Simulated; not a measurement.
# Calculated records

```cif
data_ptse2
_symmetry_space_group_name_H-M 'P 1'
_symmetry_Int_Tables_number 1
_cell_length_a 3.7400
_cell_length_b 3.7400
_cell_length_c 39.5000
_cell_angle_alpha 90.000
_cell_angle_beta 90.000
_cell_angle_gamma 120.000
_cell_volume 478.49
loop_
_atom_site_label
_atom_site_type_symbol
_atom_site_fract_x
_atom_site_fract_y
_atom_site_fract_z
_atom_site_occupancy
Pt1 Pt 0.00000 0.00000 0.43010 1
Se2 Se 0.33333 0.66667 0.46303 1
Se3 Se 0.66667 0.33333 0.39694 1
Pt4 Pt 0.33333 0.66667 0.56990 1
Se5 Se 0.66667 0.33333 0.60306 1
Se6 Se 0.00000 0.00000 0.53697 1
_calc_subject 'PtSe2/PtSe2 (aligned bilayer): band gap by G0W0 on HSE06'
_calc_method 'G0W0 on HSE06, plane waves, PAW; PAW set soft_1 (and 1 further level or step)'
_calc_program 'unnamed code'
_calc_settings_of_one_run 'cutoff 420 eV, 6×6×1 k-mesh, PAW set soft 1, empty bands 127, screening cutoff 31 eV, screening contour deformation, QP bands (v2, c2)'
_calc_cost '2 runs, 34 s in all on 1 × NVIDIA GB200 (shared by 2 runs) with 32 threads of Arm Neoverse V2, shared host (the runs of this entry)'
_calc_notes 'In doubt: masses and optical values from hybrid runs of this build are listed as unsure (in some of the runs), which bears on the screening that GW takes from such a start. Values taken over the cell’s volume include its vacuum. The structure was relaxed with PBE-D3(BJ) (ions only). Limits: coarse mesh for a sheet; no spin polarisation; d states lean on the start; no spin-orbit coupling. The runs have no spin polarisation, and the cell holds Pt; whether a magnetic state lies lower is not shown here.'
_calc_hse06_gap_over_mesh_and_listed_points '1.145 eV, from k = (0.067, 0.067, 0.000) to k = (0.250, 0.000, 0.000)'
_calc_g0w0_hse06_gap_over_6_of_7_irreducible_mesh_points '1.758 eV, from k = (0.000, 0.167, 0.000) to k = (0.333, 0.333, 0.000)'
_calc_gw_settings '6×6×1 mesh, 127 empty bands, screening to 31 eV, PAW set soft_1 files'
_calc_known_limits 'finite bands, screening cutoff and k mesh; no spin-orbit coupling in G0W0; no spin polarisation; screening cutoff under 40 eV'
```

[Paths, hosts, dates, memory and timing lines, banners, echoed tables and standing remarks are left out of the program output.]

[Logs are printed without paths, hosts, clocks, repeated set-up lines and the standing remarks that a program may print on its own settings, such as how far it seeks lower states.]

[Runs of the session that timed out or met a known fault of the program may be left out.]

[Cells called generated may have been cut or substituted from an entry of the Crystallography Open Database or the Materials Project.]

[Hosts, paths, dates, database ids (printed as entryN), source tags and the programs' standing remarks are cut or masked in the printed files.]
